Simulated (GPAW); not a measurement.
# 1T-SbSCl monolayer in an electric field

Wanted: the out-of-plane polarisability of 1T-SbSCl monolayer.

Program: GPAW 26.7.0. Level of theory: GPAW, PAW setups; layer in a repeated cell with vacuum, relaxation of atoms and in-plane cell, in the first sound run; inputs show where later runs differ. Results are calculated unless marked as measured.

### 1. The structure

The cell holds 3 atoms: 1 Cl, 1 Sb and 1 S. Cell: a = 3.980 Å, b = 3.980 Å, c = 16.711 Å, α = 90.0°, β = 90.0°, γ = 120.0°. Vacuum lies along c.

### 2. Relaxation

Forces are removed first; all later runs use this geometry.

run.py

```python
import json
import numpy as np
from ase import Atoms
from ase.filters import FrechetCellFilter
from ase.optimize import BFGS
from gpaw import GPAW, PW

slab = Atoms(
    ['Cl', 'Sb', 'S'],
    positions=[
        [1.98988, 1.14885, 7.00000],
        [0.00000, 0.00000, 8.38958],
        [-0.00000, 2.29771, 9.71096]],
    cell=[[3.97975, 0.0, 0.0], [-1.98988, 3.44656, 0.0], [0.0, 0.0, 16.711]],
    pbc=[True, True, True])

slab.calc = GPAW(mode=PW(600), xc='PBE', kpts={'size': (9, 9, 1), 'gamma': True},
                 occupations={'name': 'fermi-dirac', 'width': 0.05}, nbands='160%',
                 convergence={'density': 1e-05}, maxiter=200,
                 symmetry={'tolerance': 1e-3}, txt='slab.txt')
result = {}
# The in-plane cell is free; stress needs a cell that repeats along all three vectors
path = []
opt = BFGS(FrechetCellFilter(slab, mask=[1, 1, 0, 0, 0, 1]), maxstep=0.2)
opt.attach(lambda: path.append((slab.get_potential_energy(), slab.positions.tolist(), slab.get_forces().tolist())))
result['relaxed'] = bool(opt.run(fmax=0.02, steps=45))
result['path'] = path
result['cell'] = slab.cell.tolist()
print('in-plane lattice', slab.cell.cellpar().round(4)[[0, 1, 5]])
energy = slab.get_potential_energy()
fermi = slab.calc.get_fermi_level()
v = slab.calc.get_electrostatic_potential().mean((0, 1)) - fermi
n = slab.calc.get_pseudo_density().mean((0, 1))
L = slab.cell[2, 2]
z = np.arange(len(v)) * L / len(v)
low, high = slab.positions[:, 2].min(), slab.positions[:, 2].max()
below, above = np.interp([low - 4.8, high + 4.8], z, v)
slopes = [np.interp(x, z, np.gradient(v, z)) for x in (low - 4.8, high + 4.8)]
eps = np.array([[slab.calc.get_eigenvalues(k, s) for k in range(len(slab.calc.get_ibz_k_points()))]
                for s in range(slab.calc.get_number_of_spins())]) - fermi
top, bottom = eps[eps < 0].max(), eps[eps > 0].min()
dipole = slab.get_dipole_moment()[2]
print(f'energy {energy:.4f} eV, Fermi level {fermi:.4f} eV, dipole {dipole:.5f} e A')
print(f'potential 4.8 A off the faces, from the Fermi level: lower {below:.4f} eV, upper {above:.4f} eV')
print(f'slope of the potential there: lower {slopes[0]:.5f}, upper {slopes[1]:.5f} eV/A')
print(f'nearest levels on the mesh: {top:.4f} and {bottom:.4f} eV')
print('magnetic moment', round(slab.get_magnetic_moment(), 3))
result.update(energy=energy, fermi=fermi, dipole=dipole, below=below, above=above, slopes=slopes, edges=[top, bottom],
              z=z.tolist(), v=v.tolist(), n=n.tolist(), positions=slab.positions.tolist(),
              forces=slab.get_forces(apply_constraint=False).tolist(), moments=slab.get_magnetic_moments().tolist())
json.dump(result, open('result.json', 'w'))
```

Run with:

```bash
OMP_NUM_THREADS=1 OPENBLAS_NUM_THREADS=1 python run.py
```

The program printed:

```text
Step          Energy          fmax
BFGS:    0      -11.493810        1.690415
BFGS:    1      -11.569882        1.424852
BFGS:    2      -11.741437        0.356369
BFGS:    3      -11.749072        0.273646
BFGS:    4      -11.756015        0.312023
BFGS:    5      -11.768775        0.354366
BFGS:    6      -11.784495        0.315535
BFGS:    7      -11.795426        0.186484
BFGS:    8      -11.799213        0.116386
BFGS:    9      -11.799831        0.088658
BFGS:   10      -11.800074        0.053612
BFGS:   11      -11.800167        0.011963
in-plane lattice [  3.9392   3.9392 120.0001]
energy -11.8002 eV, Fermi level -2.1584 eV, dipole 0.04711 e A
potential 4.8 A off the faces, from the Fermi level: lower 5.7878 eV, upper 5.6378 eV
slope of the potential there: lower 0.03793, upper 0.03800 eV/A
nearest levels on the mesh: -0.7527 and 0.6472 eV
magnetic moment 0.0
```

It took 5.5 min on 1 thread of Intel Xeon at 2.60GHz (Ice Lake), shared host; peak memory 0.43 GiB.

This step gave:

- dipole along the normal: 0.04711 e·Å
- levels nearest the Fermi level on the mesh: -0.7527, 0.6472 eV from the Fermi level

Electrostatic potential energy of an electron (without an applied field's), less the Fermi level, planar mean against z:

z (Å), electrostatic potential energy of an electron (without an applied field's), less the Fermi level, planar mean (eV) and a bar from the least value:
```
      0.0        5.7 ##############################
      0.5        5.7 ##############################
      1.0        5.8 ##############################
      1.5        5.8 ##############################
      2.0        5.8 ##############################
      2.5        5.8 ##############################
      3.0        5.8 ##############################
      3.5        5.8 ##############################
      4.0        5.9 ##############################
      4.5        5.9 ##############################
      5.0        5.8 ##############################
      5.5        5.4 #############################
      6.0        3.1 ##########################
      6.5       -6.5 #############
      7.0       -6.6 #############
      7.5       -1.2 ####################
      8.0       -7.6 ###########
      8.5      -15.6 
      9.0       -8.0 ###########
      9.5       -7.0 ############
     10.0      -10.4 #######
     10.5        0.4 ######################
     11.0        4.4 ############################
     11.5        5.3 #############################
     12.0        5.5 #############################
     12.5        5.5 ##############################
     13.0        5.6 ##############################
     13.5        5.6 ##############################
     14.0        5.6 ##############################
     14.5        5.6 ##############################
     15.0        5.6 ##############################
     15.5        5.7 ##############################
     16.0        5.7 ##############################
     16.5        5.7 ##############################
```

Pseudo valence density, planar mean against z:

z (Å), pseudo valence density, planar mean (e/Å³) and a bar:
```
        3       0.00 
        4       0.00 
        5       0.01 
        6       0.17 ###########
        7       0.37 ########################
        8       0.43 ############################
        9       0.47 ##############################
       10       0.28 ##################
       11       0.06 ####
       12       0.00 
       13       0.00 
       14       0.00
```

The relaxation lowered the energy of the cell by 0.306 eV (energies extrapolated to zero smearing; the optimiser's log prints free energies). The largest force left on a free atom is 0.012 eV/Å.

### 3. Plane waves, PBE

The work function is the vacuum plateau of the electrostatic potential less the Fermi level; a dipole layer lets the two faces have plateaus of their own.

This step: GPAW, PAW setups; slab in vacuum (GPAW 26.7.0).

The cell differs from the one that the last finished run ended in (c 16.711 → 17.160 Å).

run.py: that of step 2 with these lines changed.

```diff
@@ -3,4 +3,2 @@
 from ase import Atoms
-from ase.filters import FrechetCellFilter
-from ase.optimize import BFGS
 from gpaw import GPAW, PW
@@ -10,21 +8,14 @@
     positions=[
-        [1.98988, 1.14885, 7.00000],
-        [0.00000, 0.00000, 8.38958],
-        [-0.00000, 2.29771, 9.71096]],
-    cell=[[3.97975, 0.0, 0.0], [-1.98988, 3.44656, 0.0], [0.0, 0.0, 16.711]],
-    pbc=[True, True, True])
+        [1.96963, 1.13716, 7.00000],
+        [0.00000, -0.00000, 8.74598],
+        [-0.00000, 2.27433, 10.15959]],
+    cell=[[3.93925, -0.0, 0.0], [-1.96963, 3.41148, 0.0], [0.0, 0.0, 17.1596]],
+    pbc=[True, True, False])
 
-slab.calc = GPAW(mode=PW(600), xc='PBE', kpts={'size': (9, 9, 1), 'gamma': True},
+slab.calc = GPAW(mode=PW(400), xc='PBE', kpts={'size': (9, 9, 1), 'gamma': True},
                  occupations={'name': 'fermi-dirac', 'width': 0.05}, nbands='160%',
                  convergence={'density': 1e-05}, maxiter=200,
+                 poissonsolver={'dipolelayer': 'xy'},
                  symmetry={'tolerance': 1e-3}, txt='slab.txt')
 result = {}
-# The in-plane cell is free; stress needs a cell that repeats along all three vectors
-path = []
-opt = BFGS(FrechetCellFilter(slab, mask=[1, 1, 0, 0, 0, 1]), maxstep=0.2)
-opt.attach(lambda: path.append((slab.get_potential_energy(), slab.positions.tolist(), slab.get_forces().tolist())))
-result['relaxed'] = bool(opt.run(fmax=0.02, steps=45))
-result['path'] = path
-result['cell'] = slab.cell.tolist()
-print('in-plane lattice', slab.cell.cellpar().round(4)[[0, 1, 5]])
 energy = slab.get_potential_energy()
```

The program printed:

```text
energy -11.6322 eV, Fermi level -2.2545 eV, dipole 0.03385 e A
potential 4.8 A off the faces, from the Fermi level: lower 5.9457 eV, upper 5.4907 eV
slope of the potential there: lower -0.00006, upper 0.00009 eV/A
nearest levels on the mesh: -0.7551 and 0.6493 eV
magnetic moment 0.0
```

Run time: 15 s. Hardware: 1 thread; peak memory 0.2 GiB.

Numbers from this step:

```
dipole along the normal                    : 0.03385 e·Å
levels nearest the Fermi level on the mesh : -0.7551, 0.6493 eV from the Fermi level
upper work function                        : 5.491 eV
lower work function                        : 5.946 eV
upper ionisation energy                    : 6.246 eV
```

Electrostatic potential energy of an electron (without an applied field's), less the Fermi level, planar mean against z:

```csv
z (Å),"electrostatic potential energy of an electron (without an applied field's), less the Fermi level, planar mean (eV)"
0.0,5.72
0.5,5.95
1.0,5.95
1.5,5.95
2.0,5.95
2.5,5.95
3.0,5.95
3.5,5.95
4.0,5.94
4.5,5.94
5.0,5.91
5.5,5.73
6.0,4.79
6.5,-0.152
7.0,-10.1
7.5,-2.47
8.0,-2.90
8.5,-12.8
9.0,-13.1
9.5,-5.71
10.0,-10.6
10.5,-4.94
11.0,2.92
11.5,4.95
12.0,5.38
12.5,5.47
13.0,5.49
13.5,5.49
14.0,5.49
14.5,5.49
15.0,5.49
15.5,5.49
16.0,5.49
16.5,5.49
17.0,5.61
```

Pseudo valence density, planar mean against z:

```csv
z (Å),"pseudo valence density, planar mean (e/Å³)"
4,9.0e-5
5,0.00258
6,0.0737
7,0.344
8,0.277
9,0.859
10,0.314
11,0.127
12,0.00613
13,2.9e-4
14,1.4e-5
```

The layer is gapped, so the Fermi level lies somewhere inside the gap, set by smearing and numerics, and these work functions are no property of the material; the band edges below the vacuum level are. The potential is flat to 9.1e-5 eV/Å where it is read, so the vacuum is wide enough.

### 4. Field on

A uniform field along the normal polarises the slab; the atoms stay fixed, so this is the electronic response alone.

run.py: that of step 3 with these lines changed.

```diff
@@ -4,2 +4,3 @@
 from gpaw import GPAW, PW
+from gpaw.external import ConstantElectricField
 
@@ -18,2 +19,3 @@
                  poissonsolver={'dipolelayer': 'xy'},
+                 external=ConstantElectricField(-0.2, [0, 0, 1]),
                  symmetry={'tolerance': 1e-3}, txt='slab.txt')
```

The program printed:

```text
energy -11.6324 eV, Fermi level -2.2747 eV, dipole -0.03602 e A
potential 4.8 A off the faces, from the Fermi level: lower 5.5023 eV, upper 5.9872 eV
slope of the potential there: lower -0.00005, upper 0.00011 eV/A
nearest levels on the mesh: -0.7601 and 0.6539 eV
magnetic moment 0.0
```

Elapsed: 35 s, on 1 thread; peak memory 0.29 GiB.

Numbers from this step:

```yaml
dipole_along_the_normal: -0.03602 e·Å
levels_nearest_the_fermi_level_on_the_mesh: -0.7601, 0.6539 eV from the Fermi level
potential_below_the_slab_the_applied_field_s_own_ramp_left_out: 5.502 eV from the Fermi level
potential_above_the_slab_the_applied_field_s_own_ramp_left_out: 5.987 eV from the Fermi level
```

Table of electrostatic potential energy of an electron (without an applied field's), less the Fermi level, planar mean by z:

```csv
z (Å),"electrostatic potential energy of an electron (without an applied field's), less the Fermi level, planar mean (eV)"
0.0,5.74
0.5,5.50
1.0,5.50
1.5,5.50
2.0,5.50
2.5,5.50
3.0,5.50
3.5,5.50
4.0,5.50
4.5,5.50
5.0,5.47
5.5,5.30
6.0,4.38
6.5,-0.511
7.0,-10.4
7.5,-2.67
8.0,-3.00
8.5,-12.8
9.0,-13.0
9.5,-5.53
10.0,-10.3
10.5,-4.58
11.0,3.35
11.5,5.42
12.0,5.86
12.5,5.96
13.0,5.98
13.5,5.99
14.0,5.99
14.5,5.99
15.0,5.99
15.5,5.99
16.0,5.99
16.5,5.99
17.0,5.86
```

Force by atom:

```csv
atom,x (eV/Å),y (eV/Å),z (eV/Å),size
Cl1,0.0000,0.0000,0.0447,0.0447
Sb2,0.0000,0.0000,-0.0765,0.0765
S3,0.0000,0.0000,0.0338,0.0338
```

The dipole is now -0.0360 e Å, against 0.034 in the run without a field.

### 5. Field on

run.py: that of step 4 with these lines changed.

```diff
@@ -19,3 +19,3 @@
                  poissonsolver={'dipolelayer': 'xy'},
-                 external=ConstantElectricField(-0.2, [0, 0, 1]),
+                 external=ConstantElectricField(-0.1, [0, 0, 1]),
                  symmetry={'tolerance': 1e-3}, txt='slab.txt')
```

The program printed:

```text
energy -11.6306 eV, Fermi level -2.2642 eV, dipole -0.00110 e A
potential 4.8 A off the faces, from the Fermi level: lower 5.7235 eV, upper 5.7383 eV
slope of the potential there: lower -0.00005, upper 0.00009 eV/A
nearest levels on the mesh: -0.7576 and 0.6516 eV
magnetic moment 0.0
```

Run time: 35 s. Hardware: 1 thread; peak memory 0.29 GiB.

This step gave:

```
dipole along the normal                                         : -0.001103 e·Å
levels nearest the Fermi level on the mesh                      : -0.7576, 0.6516 eV from the Fermi level
potential below the slab, the applied field's own ramp left out : 5.723 eV from the Fermi level
potential above the slab, the applied field's own ramp left out : 5.738 eV from the Fermi level
```

Electrostatic potential energy of an electron (without an applied field's), less the Fermi level, planar mean against z:

z (Å), electrostatic potential energy of an electron (without an applied field's), less the Fermi level, planar mean (eV) and a bar from the least value:
```
        0        5.7 ##############################
        1        5.7 ##############################
        2        5.7 ##############################
        3        5.7 ##############################
        4        5.7 ##############################
        5        5.7 ##############################
        6        4.6 ############################
        7      -10.3 ####
        8       -2.9 ################
        9      -13.0 
       10      -10.4 ####
       11        3.1 ##########################
       12        5.6 ##############################
       13        5.7 ##############################
       14        5.7 ##############################
       15        5.7 ##############################
       16        5.7 ##############################
       17        5.7 ##############################
```

The dipole is now -0.00110 e Å, against 0.034 in the run without a field.

### 6. In a field

run.py: that of step 5 with these lines changed.

```diff
@@ -19,3 +19,3 @@
                  poissonsolver={'dipolelayer': 'xy'},
-                 external=ConstantElectricField(-0.1, [0, 0, 1]),
+                 external=ConstantElectricField(-0.05, [0, 0, 1]),
                  symmetry={'tolerance': 1e-3}, txt='slab.txt')
```

The program printed:

```text
energy -11.6309 eV, Fermi level -2.2593 eV, dipole 0.01634 e A
potential 4.8 A off the faces, from the Fermi level: lower 5.8343 eV, upper 5.6143 eV
slope of the potential there: lower -0.00005, upper 0.00009 eV/A
nearest levels on the mesh: -0.7564 and 0.6505 eV
magnetic moment 0.0
```

The job ended after 33 s (1 thread; peak memory 0.29 GiB).

### 7. In a field

run.py: that of step 6 with these lines changed.

```diff
@@ -19,3 +19,3 @@
                  poissonsolver={'dipolelayer': 'xy'},
-                 external=ConstantElectricField(-0.05, [0, 0, 1]),
+                 external=ConstantElectricField(0.05, [0, 0, 1]),
                  symmetry={'tolerance': 1e-3}, txt='slab.txt')
```

The program printed:

```text
energy -11.6343 eV, Fermi level -2.2498 eV, dipole 0.05120 e A
potential 4.8 A off the faces, from the Fermi level: lower 6.0567 eV, upper 5.3672 eV
slope of the potential there: lower -0.00005, upper 0.00008 eV/A
nearest levels on the mesh: -0.7538 and 0.6481 eV
magnetic moment 0.0
```

Elapsed: 33 s, on 1 thread; peak memory 0.29 GiB.

The electrostatic potential energy of an electron (without an applied field's), less the Fermi level, planar mean by z:

```csv
z (Å),"electrostatic potential energy of an electron (without an applied field's), less the Fermi level, planar mean (eV)"
0.0,5.71
0.5,6.06
1.0,6.06
1.5,6.06
2.0,6.06
2.5,6.06
3.0,6.06
3.5,6.06
4.0,6.06
4.5,6.05
5.0,6.02
5.5,5.84
6.0,4.89
6.5,-0.0625
7.0,-10.0
7.5,-2.42
8.0,-2.87
8.5,-12.8
9.0,-13.1
9.5,-5.75
10.0,-10.6
10.5,-5.03
11.0,2.81
11.5,4.83
12.0,5.25
12.5,5.34
13.0,5.36
13.5,5.37
14.0,5.37
14.5,5.37
15.0,5.37
15.5,5.37
16.0,5.37
16.5,5.37
17.0,5.55
```

### 8. In a field

run.py: that of step 7 with these lines changed.

```diff
@@ -19,3 +19,3 @@
                  poissonsolver={'dipolelayer': 'xy'},
-                 external=ConstantElectricField(0.05, [0, 0, 1]),
+                 external=ConstantElectricField(0.1, [0, 0, 1]),
                  symmetry={'tolerance': 1e-3}, txt='slab.txt')
```

The program printed:

```text
energy -11.6373 eV, Fermi level -2.2453 eV, dipole 0.06862 e A
potential 4.8 A off the faces, from the Fermi level: lower 6.1681 eV, upper 5.2441 eV
slope of the potential there: lower -0.00005, upper 0.00007 eV/A
nearest levels on the mesh: -0.7525 and 0.6470 eV
magnetic moment 0.0
```

The job ended after 33 s (1 thread; peak memory 0.29 GiB).

Table of electrostatic potential energy of an electron (without an applied field's), less the Fermi level, planar mean by z:

```csv
z (Å),"electrostatic potential energy of an electron (without an applied field's), less the Fermi level, planar mean (eV)"
0.0,5.71
0.5,6.17
1.0,6.17
1.5,6.17
2.0,6.17
2.5,6.17
3.0,6.17
3.5,6.17
4.0,6.17
4.5,6.16
5.0,6.13
5.5,5.95
6.0,5.00
6.5,0.0273
7.0,-9.98
7.5,-2.37
8.0,-2.84
8.5,-12.8
9.0,-13.1
9.5,-5.80
10.0,-10.7
10.5,-5.12
11.0,2.71
11.5,4.71
12.0,5.13
12.5,5.22
13.0,5.24
13.5,5.24
14.0,5.24
14.5,5.24
15.0,5.24
15.5,5.24
16.0,5.24
16.5,5.24
17.0,5.50
```

The dipole is now 0.0686 e Å, against 0.034 in the run without a field.

### 9. In a field

run.py: that of step 8 with these lines changed.

```diff
@@ -19,3 +19,3 @@
                  poissonsolver={'dipolelayer': 'xy'},
-                 external=ConstantElectricField(0.1, [0, 0, 1]),
+                 external=ConstantElectricField(0.2, [0, 0, 1]),
                  symmetry={'tolerance': 1e-3}, txt='slab.txt')
```

The program printed:

```text
energy -11.6459 eV, Fermi level -2.2368 eV, dipole 0.10346 e A
potential 4.8 A off the faces, from the Fermi level: lower 6.3917 eV, upper 4.9987 eV
slope of the potential there: lower -0.00006, upper 0.00006 eV/A
nearest levels on the mesh: -0.7499 and 0.6446 eV
magnetic moment 0.0
```

Wall time 35 s (1 thread); peak memory 0.29 GiB.

The dipole is now 0.103 e Å, against 0.034 in the run without a field.

[end of part 1 of 2]

[Logs are printed without paths, hosts, clocks, repeated set-up lines and the standing remarks that a program may print on its own settings, such as how far it seeks lower states.]

[Hosts, paths, dates, database ids (printed as entryN), source tags and the programs' standing remarks are cut or masked in the printed files.]
